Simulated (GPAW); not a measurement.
# Calculated records

**2H-TiI2 monolayer: work function by functional and basis**

The cell holds 3 atoms: 2 I and 1 Ti. Its edges and angles: a = 3.765 Å, b = 3.765 Å, c = 17.629 Å, α = 90.0°, β = 90.0°, γ = 120.0°. Vacuum lies along c.

```xyz
3
Lattice="3.7655 0.0000 0.0000 -1.8827 3.2610 0.0000 0.0000 0.0000 17.6287" Properties=species:S:1:pos:R:3
I     0.0000    2.1740    7.0000
Ti    0.0000    0.0000    8.8143
I     0.0000    2.1740   10.6287
```

- method: GPAW, PAW setups; slab in vacuum (and 2 further levels or steps)
- program: GPAW 26.7.0
- settings of one run: mode pw, cutoff 400 eV, PBE, k mesh (9, 9), fermi-dirac smearing, smearing width 0.05 eV, nbands 160, dipole on, probe 4.8 Å, vac 7 Å
- cost: 10 runs, 6.4 min in all on 1 thread of AMD EPYC 9R14 (Zen 4), shared host (the runs of this entry)
- notes: Work functions of a gapped slab move with the place of the Fermi level in the gap; over the runs without a planted fault the highest filled level on the mesh lies 3.39 (lcao) to 4.11 eV (vdW-DF2) under the upper vacuum level. The layer’s cell and atoms come from the relaxation; spin-orbit coupling and temperature are left out.
- work function, both faces (Fermi level placed in the gap by the smearing): 3.38 eV
- ionisation energy from the upper face (highest filled level on the mesh): 3.68 eV
- electron affinity from the upper face (lowest empty Kohn-Sham level on the mesh): 3.00 eV
- dipole along the normal: -1.0e-4 e Å, near the numerical noise

With plane waves and PBE the ionisation energy from the upper face is 3.68 eV and the Kohn-Sham electron affinity 3.00 eV. The levels nearest the Fermi level on the mesh lie 0.678 eV apart, so the slab is gapped there: the smearing puts the Fermi level inside the gap, and from either face the ionisation energy is the work function plus 0.29 eV. Both are Kohn-Sham levels on the mesh, and semilocal gaps are too small, so the affinity tends to come out too large and the ionisation energy too small.

[Logs are printed without paths, hosts, clocks, repeated set-up lines and the standing remarks that a program may print on its own settings, such as how far it seeks lower states.]

[Hosts, paths, dates, database ids (printed as entryN), source tags and the programs' standing remarks are cut or masked in the printed files.]
